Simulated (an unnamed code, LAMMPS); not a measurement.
# A frame of liquid K2Si2O5 from 1350 K, run at 400 K (117 atoms): a short ab initio trajectory, part 2 of 3

Wanted: a short trajectory of a frame of liquid K2Si2O5 from 1350 K, run at 400 K (117 atoms) with its pair distributions.

unnamed code; Kohn-Sham DFT, PBE, PAW (set soft_2), plane waves.

The cell: 26 K, 65 O and 26 Si. The network of bonds at the start is that of the classical potential that made the cell. The cell was made at 1350 K but the dynamics is set to 400 K: the trajectory isn't one at 1350 K. The Brillouin zone is sampled at Γ only, in a cell whose shortest periodic width is 13 Å.

So far. Step 3 (Single point at the start): The r.m.s. force component of 2.5 eV/Å sets the starting point.

## (4) Dynamics started at 400 K

A Nosé–Hoover thermostat steers the temperature while disturbing the dynamics little. The time step is 1.0 fs.

The input, input.yaml:

```yaml
crystal:
  lattice:
    - [12.7679, 0.0, 0.0]
    - [0.0, 12.7679, 0.0]
    - [0.0, 0.0, 12.7679]
  atoms:
    [... the 117 atom lines of step 3 ...]
kpoints:
  mp_grid: { grid: [1, 1, 1] }
hamiltonian:
  xc: pbe
scf:
  occupations: { method: fermi_dirac, width: 0.116 }
output:
  forces: true
md:
  timestep: 1.0
  n_steps: 110
  ensemble: nvt_nose_hoover
  temperature: 400
  initial_velocities: maxwell_boltzmann
  seed: 7465
```

Started as:

```sh
$ dft run input.yaml --threads 4 --pin off --max-ram 8192MiB --backend cpu --events-out ev --progress --plain --runs-dir out
```

Numbers of over 12 decimals in the logs are rounded to 6 here.

What it wrote:

```text
Warning: md: disabling space-group detection — thermal motion breaks the input geometry's symmetry, so no spatial operation reduces the k-mesh or symmetrises the density; time reversal is kept, so that k and −k are solved as one point where they differ and the mesh holds both, and exact exchange and, on two spinor components, a DFT+U term hold to it where the run has them: [...]
[...]
Crystal: 117 atoms, lattice volume = 2081.414 Å³
Basis set: ecut = 420 eV, 40651 PW (Γ), exchange–correlation on 180×180×180 points (8 copies of the dense FFT grid, shifted against one another)
Bands: 485, of which v1, the nominal top of the filled ones, is band 364 counted from 1 (363 counted from 0)
Symmetry: 1 space group operations
k-points: 1
[...]
SCF iter   1: F=—  HF=-93480.541450 eV  |F-HF|=—  |Δ(HF+E_count)|=         —  Δρ=2.89e-3  dr2=3.89e-1  ethr=1.77e-3  ⟨swp⟩=8.0  Hψ=2472  notcnv=0  defer=73
[...]
SCF iter  12: F=-93480.461918 eV  HF=-93480.461918 eV  |F-HF|=1.03e-8  |Δ(HF+E_count)|=   1.04e-7  Δρ=1.55e-6  dr2=4.47e-8  ethr=1.37e-11  ⟨swp⟩=4.0  Hψ=1491  notcnv=0
SCF 1 converged in 12 iterations: F = -93480.461918 eV  dr2 = 4.47e-8
[...]
md step     0: t =     0.00 fs  T =   400.0 K  F+E_penalty+E_count = -93480.46191798 eV  E_kin = 5.997664 eV  conserved = -93474.46425403 eV  (12 SCF iters)
[...]
md step     1: t =     1.00 fs  T =   396.5 K  F+E_penalty+E_count = -93480.41005332 eV  E_kin = 5.945648 eV  conserved = -93474.46440674 eV  (9 SCF iters)
[...]
md step     2: t =     2.00 fs  T =   453.1 K  F+E_penalty+E_count = -93481.26894312 eV  E_kin = 6.793189 eV  conserved = -93474.47574273 eV  (9 SCF iters)
md step     3: t =     3.00 fs  T =   558.0 K  F+E_penalty+E_count = -93482.86088030 eV  E_kin = 8.366577 eV  conserved = -93474.49404384 eV  (9 SCF iters)
md step     4: t =     4.00 fs  T =   692.3 K  F+E_penalty+E_count = -93484.89536325 eV  E_kin = 10.380514 eV  conserved = -93474.51350998 eV  (10 SCF iters)
md step     5: t =     5.00 fs  T =   835.2 K  F+E_penalty+E_count = -93487.05651287 eV  E_kin = 12.522495 eV  conserved = -93474.52966405 eV  (6 SCF iters)
md step     6: t =     6.00 fs  T =   968.5 K  F+E_penalty+E_count = -93489.07368230 eV  E_kin = 14.522370 eV  conserved = -93474.54045600 eV  (4 SCF iters)
md step     7: t =     7.00 fs  T =  1079.7 K  F+E_penalty+E_count = -93490.75708537 eV  E_kin = 16.188742 eV  conserved = -93474.54576088 eV  (4 SCF iters)
md step     8: t =     8.00 fs  T =  1161.5 K  F+E_penalty+E_count = -93492.00380450 eV  E_kin = 17.416285 eV  conserved = -93474.54643184 eV  (4 SCF iters)
md step     9: t =     9.00 fs  T =  1212.2 K  F+E_penalty+E_count = -93492.78730227 eV  E_kin = 18.176259 eV  conserved = -93474.54362149 eV  (5 SCF iters)
md step    10: t =    10.00 fs  T =  1233.8 K  F+E_penalty+E_count = -93493.14040614 eV  E_kin = 18.499947 eV  conserved = -93474.53849295 eV  (10 SCF iters)
md step    11: t =    11.00 fs  T =  1231.2 K  F+E_penalty+E_count = -93493.13691783 eV  E_kin = 18.460372 eV  conserved = -93474.53209765 eV  (5 SCF iters)
md step    12: t =    12.00 fs  T =  1210.8 K  F+E_penalty+E_count = -93492.87438459 eV  E_kin = 18.154991 eV  conserved = -93474.52528796 eV  (4 SCF iters)
md step    13: t =    13.00 fs  T =  1179.9 K  F+E_penalty+E_count = -93492.45961065 eV  E_kin = 17.690994 eV  conserved = -93474.51868315 eV  (4 SCF iters)
md step    14: t =    14.00 fs  T =  1145.4 K  F+E_penalty+E_count = -93491.99756128 eV  E_kin = 17.173887 eV  conserved = -93474.51272847 eV  (4 SCF iters)
md step    15: t =    15.00 fs  T =  1113.7 K  F+E_penalty+E_count = -93491.58301386 eV  E_kin = 16.698803 eV  conserved = -93474.50781710 eV  (5 SCF iters)
md step    16: t =    16.00 fs  T =  1090.0 K  F+E_penalty+E_count = -93491.29345130 eV  E_kin = 16.343178 eV  conserved = -93474.50436371 eV  (5 SCF iters)
md step    17: t =    17.00 fs  T =  1077.7 K  F+E_penalty+E_count = -93491.18220163 eV  E_kin = 16.159885 eV  conserved = -93474.50275459 eV  (4 SCF iters)
md step    18: t =    18.00 fs  T =  1078.5 K  F+E_penalty+E_count = -93491.27249985 eV  E_kin = 16.171488 eV  conserved = -93474.50319333 eV  (4 SCF iters)
md step    19: t =    19.00 fs  T =  1091.6 K  F+E_penalty+E_count = -93491.55468908 eV  E_kin = 16.367730 eV  conserved = -93474.50554377 eV  (4 SCF iters)
md step    20: t =    20.00 fs  T =  1114.3 K  F+E_penalty+E_count = -93491.98876778 eV  E_kin = 16.708310 eV  conserved = -93474.50928128 eV  (10 SCF iters)
md step    21: t =    21.00 fs  T =  1142.5 K  F+E_penalty+E_count = -93492.51277854 eV  E_kin = 17.131348 eV  conserved = -93474.51362467 eV  (5 SCF iters)
md step    22: t =    22.00 fs  T =  1171.5 K  F+E_penalty+E_count = -93493.05505081 eV  E_kin = 17.565577 eV  conserved = -93474.51778337 eV  (4 SCF iters)
md step    23: t =    23.00 fs  T =  1196.7 K  F+E_penalty+E_count = -93493.54677351 eV  E_kin = 17.942846 eV  conserved = -93474.52116382 eV  (4 SCF iters)
[...]
md step   103: t =   103.00 fs  T =  1083.1 K  F+E_penalty+E_count = -93502.89953130 eV  E_kin = 16.240219 eV  conserved = -93474.52934231 eV  (4 SCF iters)
md step   104: t =   104.00 fs  T =  1088.0 K  F+E_penalty+E_count = -93503.12050545 eV  E_kin = 16.313775 eV  conserved = -93474.53073664 eV  (4 SCF iters)
md step   105: t =   105.00 fs  T =  1092.9 K  F+E_penalty+E_count = -93503.34172008 eV  E_kin = 16.387365 eV  conserved = -93474.53160725 eV  (4 SCF iters)
md step   106: t =   106.00 fs  T =  1096.8 K  F+E_penalty+E_count = -93503.54819908 eV  E_kin = 16.445877 eV  conserved = -93474.53207846 eV  (4 SCF iters)
md step   107: t =   107.00 fs  T =  1099.1 K  F+E_penalty+E_count = -93503.73101901 eV  E_kin = 16.480213 eV  conserved = -93474.53243524 eV  (4 SCF iters)
md step   108: t =   108.00 fs  T =  1099.3 K  F+E_penalty+E_count = -93503.88358909 eV  E_kin = 16.483787 eV  conserved = -93474.53287135 eV  (4 SCF iters)
md step   109: t =   109.00 fs  T =  1097.1 K  F+E_penalty+E_count = -93503.99894664 eV  E_kin = 16.449916 eV  conserved = -93474.53339118 eV  (5 SCF iters)
[...]
md step   110: t =   110.00 fs  T =  1091.9 K  F+E_penalty+E_count = -93504.06974307 eV  E_kin = 16.371763 eV  conserved = -93474.53385115 eV  (9 SCF iters)
SCF converged after 9 iterations
Free energy (F): -93504.069743 eV
[...]
Internal energy: -93504.068529 eV  (E = F + TS)
E sigma→0 (E₀):  -93504.069136 eV
Entropy (-TS):   -0.001214 eV (-0.010 meV/atom)
Fermi energy:    4.842774 eV
[...]
--- Forces (eV/Å), atoms counted from 1 ---
  atom   1  K      0.51783201    -0.35072390     0.58650187
  atom   2  K     -0.00121812    -0.14266502    -0.01007515
  atom   3  K     -0.13054596    -0.09185177     0.17045980
  atom   4  K     -0.34528416     0.07328875    -0.37457782
  atom   5  K     -0.53379064    -0.39241276    -0.37475392
  atom   6  K      0.15244617     0.34844380    -0.03540827
  atom   7  K     -0.65163198    -0.26379474    -0.51724509
  atom   8  K     -0.08604928    -0.95493150     0.10335063
  atom   9  K      0.47366425    -0.16618204    -0.01285382
  atom  10  K     -0.28469125     0.35840524    -0.47143316
  atom  11  K     -1.07321693    -0.09203667    -0.14063959
  atom  12  K      0.93654589    -0.08913214    -0.22469399
  atom  13  K     -0.43394248     0.38182731    -0.37512087
  atom  14  K     -0.46135735     0.34877279     0.31450171
[...]
atom 116  Si    -0.33336977     2.23099555    -2.31400480
  atom 117  Si    -0.84868065    -2.98147574    -2.12093470
  max |Σ_I F_I| component: 1.01e-4 eV/Å
--- MD trajectory: 110 steps, t = 0.0 → 110.0 fs ---
  final state: T = 1091.9 K   F+E_penalty+E_count = -93504.06974307 eV   E_kin = 16.371763 eV
  conserved energy: peak-to-peak 8.218e-2 eV (7.024e-4 eV/atom) over 110.0 fs
```

Wall time 31 min (4 threads of Arm Neoverse V2, shared host); peak memory 3.1 GiB.

The program notes that it switched symmetry off.

Rows from the run:

| time (fs) | T (K) | potential (meV/atom) | conserved (meV/atom) |
| --- | --- | --- | --- |
| 0.0 | 400 | 0.0 | 0.00 |
| 7.0 | 1080 | -88.0 | -0.70 |
| 15.0 | 1114 | -95.1 | -0.37 |
| 22.0 | 1171 | -107.6 | -0.46 |
| 29.0 | 1148 | -112.1 | -0.48 |
| 37.0 | 1019 | -102.8 | -0.36 |
| 44.0 | 1290 | -144.2 | -0.56 |
| 51.0 | 1226 | -143.0 | -0.41 |
| 59.0 | 1359 | -169.2 | -0.59 |
| 66.0 | 1169 | -153.7 | -0.43 |
| 73.0 | 1275 | -175.9 | -0.55 |
| 81.0 | 1233 | -182.2 | -0.53 |
| 88.0 | 1137 | -179.1 | -0.51 |
| 95.0 | 1165 | -192.2 | -0.58 |
| 103.0 | 1083 | -191.8 | -0.56 |
| 110.0 | 1092 | -201.8 | -0.59 |

Mean square displacement from the first frame to the last: K 0.64 Å², O 0.33 Å², Si 0.21 Å².

Mean square displacement against time lag:

```csv
time lag (fs),K (Å²),O (Å²),Si (Å²)
1.0,7.6e-5,1.7e-4,1.0e-4
3.0,6.9e-4,0.00157,9.2e-4
5.0,0.00193,0.00430,0.00252
7.0,0.00379,0.00827,0.00483
10.0,0.00779,0.0161,0.00935
12.0,0.0112,0.0224,0.0129
14.0,0.0154,0.0291,0.0166
16.0,0.0201,0.0362,0.0204
19.0,0.0284,0.0471,0.0259
21.0,0.0348,0.0545,0.0294
23.0,0.0418,0.0618,0.0326
25.0,0.0494,0.0692,0.0357
28.0,0.0619,0.0802,0.0399
30.0,0.0711,0.0875,0.0426
32.0,0.0808,0.0950,0.0452
34.0,0.0911,0.103,0.0478
37.0,0.108,0.114,0.0519
39.0,0.119,0.122,0.0547
41.0,0.131,0.131,0.0577
43.0,0.144,0.139,0.0607
46.0,0.164,0.151,0.0654
48.0,0.177,0.159,0.0685
50.0,0.192,0.167,0.0717
52.0,0.206,0.174,0.0748
55.0,0.229,0.185,0.0794
```

Over the second half of 110 fs the temperature averages 1197 K, falling from about 1271 to 1094 K (means over the first and last quarter of that half). The conserved energy stays within 0.70 meV/atom, peak to peak. From first frame to last K has the largest mean square displacement, 0.64 Å² at the end; the farthest move is 1.22 Å. The mean temperature of 1197 K lies well off the 400 K of the input, so the thermostat hasn't yet brought the run to equilibrium. The count of bonds goes from 231 in the first frame to 248 in the last, by one set of cutoffs: 22 pairs passed out of them and 39 came within. The run spans 0.11 ps, too short for its means to be equilibrium values.

## (5) Distances and neighbours late in the run

The g(r) is a mean over the second half; what follows it is taken at the last frame.

Bonds before and after, by the cutoffs listed below:

```csv
pair,bonds before,bonds after,mean before (Å),mean after (Å),spread before (Å),spread after (Å)
O-K,127,144,2.948,2.909,0.301,0.303
O-Si,104,104,1.633,1.666,0.102,0.084
```

Density 2.22 g/cm³, 17.79 Å³ an atom.

Mean of 15 frames. Pair distribution functions g(r), in bins of 0.2 Å:

```
r (Å)  total   O-O   O-K   O-Si   K-K  K-Si  Si-Si
 1.40   0.03  0.00  0.00   0.12  0.00  0.00   0.00
 1.60   3.48  0.00  0.00  14.16  0.00  0.00   0.00
 1.80   1.02  0.00  0.00   4.14  0.00  0.00   0.00
 2.00   0.05  0.00  0.00   0.19  0.00  0.00   0.00
 2.20   0.04  0.01  0.14   0.00  0.00  0.00   0.00
 2.40   0.45  0.61  1.05   0.00  0.00  0.00   0.00
 2.60   1.75  3.98  2.11   0.00  0.00  0.00   0.00
 2.80   1.58  3.44  1.77   0.00  0.67  0.26   0.38
 3.00   0.82  0.62  1.44   0.11  0.73  0.57   3.08
 3.20   0.88  0.28  1.02   0.38  1.71  1.38   4.52
 3.40   0.83  0.36  0.89   0.62  1.57  1.93   1.57
 3.60   0.89  0.60  0.81   0.91  1.78  1.91   0.04
 3.80   1.06  0.81  0.75   1.55  1.20  1.89   0.06
 4.00   1.15  0.80  0.98   1.87  0.98  1.31   0.33
 4.20   1.22  0.92  0.75   2.13  1.17  1.27   0.80
 4.40   0.99  0.83  0.85   1.31  1.07  0.95   1.00
 4.60   0.90  1.09  0.90   0.72  1.11  0.80   0.65
 4.80   1.04  1.31  1.18   0.62  0.68  0.84   1.46
 5.00   1.11  1.42  1.31   0.72  0.82  0.71   1.20
 5.20   1.12  1.44  1.12   0.89  1.02  0.62   1.18
 5.40   1.01  1.10  1.05   0.99  0.83  0.74   1.07
 5.60   0.89  0.72  1.06   0.89  1.14  0.72   1.10
 5.80   0.88  0.75  0.82   1.02  1.13  0.73   1.43
 6.00   0.98  0.94  0.84   1.06  1.14  1.07   1.18
 6.20   1.01  0.88  0.99   1.19  1.03  1.05   0.97
```

Bonds by pair of elements; cutoffs follow the first minimum of g(r), held within bounds set by covalent radii, and pairs that aren't listed don't count as bonded:

| pair A-B | cutoff (Å) | bonds | mean length (Å) | spread (Å) | shortest (Å) | B about A | A about B |
| --- | --- | --- | --- | --- | --- | --- | --- |
| O-K | 3.48 | 144 | 2.91 | 0.303 | 2.28 | 2.21 | 5.54 |
| O-Si | 2.16 | 104 | 1.67 | 0.084 | 1.51 | 1.6 | 4 |

How many atoms have how many bonded neighbours:

| element | mean | 2 | 3 | 4 | 5 | 6 | 7 | 8 |
| --- | --- | --- | --- | --- | --- | --- | --- | --- |
| K | 5.54 | 2 | 0 | 3 | 7 | 8 | 3 | 3 |
| O | 3.81 | 5 | 19 | 26 | 13 | 2 | 0 | 0 |
| Si | 4 | 0 | 0 | 26 | 0 | 0 | 0 | 0 |

Bond angles, per cent of each kind in bins of 5°:

| angle (°) | O-K-O | K-O-Si | O-Si-O | K-O-K | Si-O-Si |
| --- | --- | --- | --- | --- | --- |
| 40–45 | 0.3 | 0.0 | 0.0 | 0.0 | 0.0 |
| 45–50 | 4.2 | 0.0 | 0.0 | 0.0 | 0.0 |
| 50–55 | 9.2 | 0.0 | 0.0 | 1.4 | 0.0 |
| 55–60 | 4.8 | 0.0 | 0.0 | 3.6 | 0.0 |
| 60–65 | 2.0 | 1.5 | 0.0 | 2.9 | 0.0 |
| 65–70 | 2.2 | 1.0 | 0.0 | 8.6 | 0.0 |
| 70–75 | 3.6 | 1.5 | 0.0 | 5.8 | 0.0 |
| 75–80 | 3.9 | 6.0 | 0.0 | 9.3 | 0.0 |
| 80–85 | 3.9 | 6.5 | 0.0 | 8.6 | 0.0 |
| 85–90 | 5.0 | 9.5 | 1.9 | 9.3 | 0.0 |
| 90–95 | 7.8 | 9.5 | 2.6 | 5.0 | 0.0 |
| 95–100 | 5.3 | 10.5 | 3.9 | 2.9 | 0.0 |
| 100–105 | 5.6 | 10.5 | 19.2 | 2.9 | 0.0 |
| 105–110 | 6.7 | 12.0 | 27.6 | 3.6 | 0.0 |
| 110–115 | 6.7 | 6.5 | 23.1 | 4.3 | 2.6 |
| 115–120 | 2.5 | 4.0 | 12.8 | 4.3 | 0.0 |
| 120–125 | 3.1 | 3.5 | 7.0 | 4.3 | 12.8 |
| 125–130 | 4.5 | 4.5 | 1.3 | 4.3 | 12.8 |
| 130–135 | 2.5 | 2.0 | 0.6 | 2.9 | 10.3 |
| 135–140 | 2.5 | 2.5 | 0.0 | 2.2 | 10.3 |
| 140–145 | 4.5 | 3.0 | 0.0 | 3.6 | 17.9 |
| 145–150 | 2.8 | 0.0 | 0.0 | 1.4 | 2.6 |
| 150–155 | 2.0 | 1.0 | 0.0 | 2.2 | 7.7 |
| 155–160 | 2.0 | 1.5 | 0.0 | 0.0 | 10.3 |
| 160–165 | 1.1 | 1.5 | 0.0 | 2.2 | 2.6 |
| 165–170 | 0.8 | 0.5 | 0.0 | 1.4 | 7.7 |
| 170–175 | 0.3 | 1.0 | 0.0 | 2.9 | 2.6 |

Bond angles (no mean is given where the spread exceeds 20°):

| angle | count | mean (°) | spread (°) |
| --- | --- | --- | --- |
| O-K-O | 357 | - | - |
| K-O-Si | 200 | - | - |
| O-Si-O | 156 | 109 | 7.6 |
| K-O-K | 139 | - | - |
| Si-O-Si | 39 | 142 | 15.1 |

Oxygen atoms by the number of network formers (Si, P, Ge, B, Al, As, Ga) bound to them:

```
network formers bound to O  O atoms  per cent
                         0        0         0
                         1       26        40
                         2       39        60
```

Network units: each former by its oxygen neighbours and how many of them bridge to another former:

| former | O neighbours | bridging O | atoms |
| --- | --- | --- | --- |
| Si | 4 | 1 | 2 |
| Si | 4 | 2 | 6 |
| Si | 4 | 3 | 8 |
| Si | 4 | 4 | 10 |

Bond length by coordination (bonds to H left out):

```csv
element,coordination,atoms,mean bond length (Å)
K,2,2,2.53
K,4,3,2.84
K,5,7,2.82
K,6,8,2.96
K,7,3,2.93
K,8,3,3.02
O,2,5,1.65
O,3,19,2.13
O,4,26,2.45
O,5,13,2.57
O,6,2,2.70
```

Rings of the network by King's shortest-path rule, up to 12 atoms, one path for each pair of neighbours; H, halogens, alkali and alkaline-earth atoms are left out, and the last column divides by all other atoms, bonded or not:

```csv
ring size (atoms),rings,per network atom
6,1,0.011
8,3,0.033
10,5,0.055
12,4,0.044
```

First main peaks of g(r), for some of the pairs, lie near 2.7 Å (O-O), 2.7 Å (O-K), 1.6 Å (O-Si) and 3.1 Å (Si-Si). With the cutoffs above, 31 % of K atoms have 6, 40 % of O atoms have 4 and all Si atoms have 4 bonded neighbours. 60 % of the oxygens bridge two formers (Si) and 40 % are non-bridging. The commonest Si unit has 4 oxygens, 4 of them shared with other formers (10 of 26 atoms). Rings of 10 atoms are the most common (38 % of those counted); sizes run from 6 to 12, where the search stops.

(Continued in part 3 of 3.)

[Logs are printed without paths, hosts, clocks, repeated set-up lines and the standing remarks that a program may print on its own settings, such as how far it seeks lower states.]

[Hosts, paths, dates, database ids (printed as entryN), source tags and the programs' standing remarks are cut or masked in the printed files.]
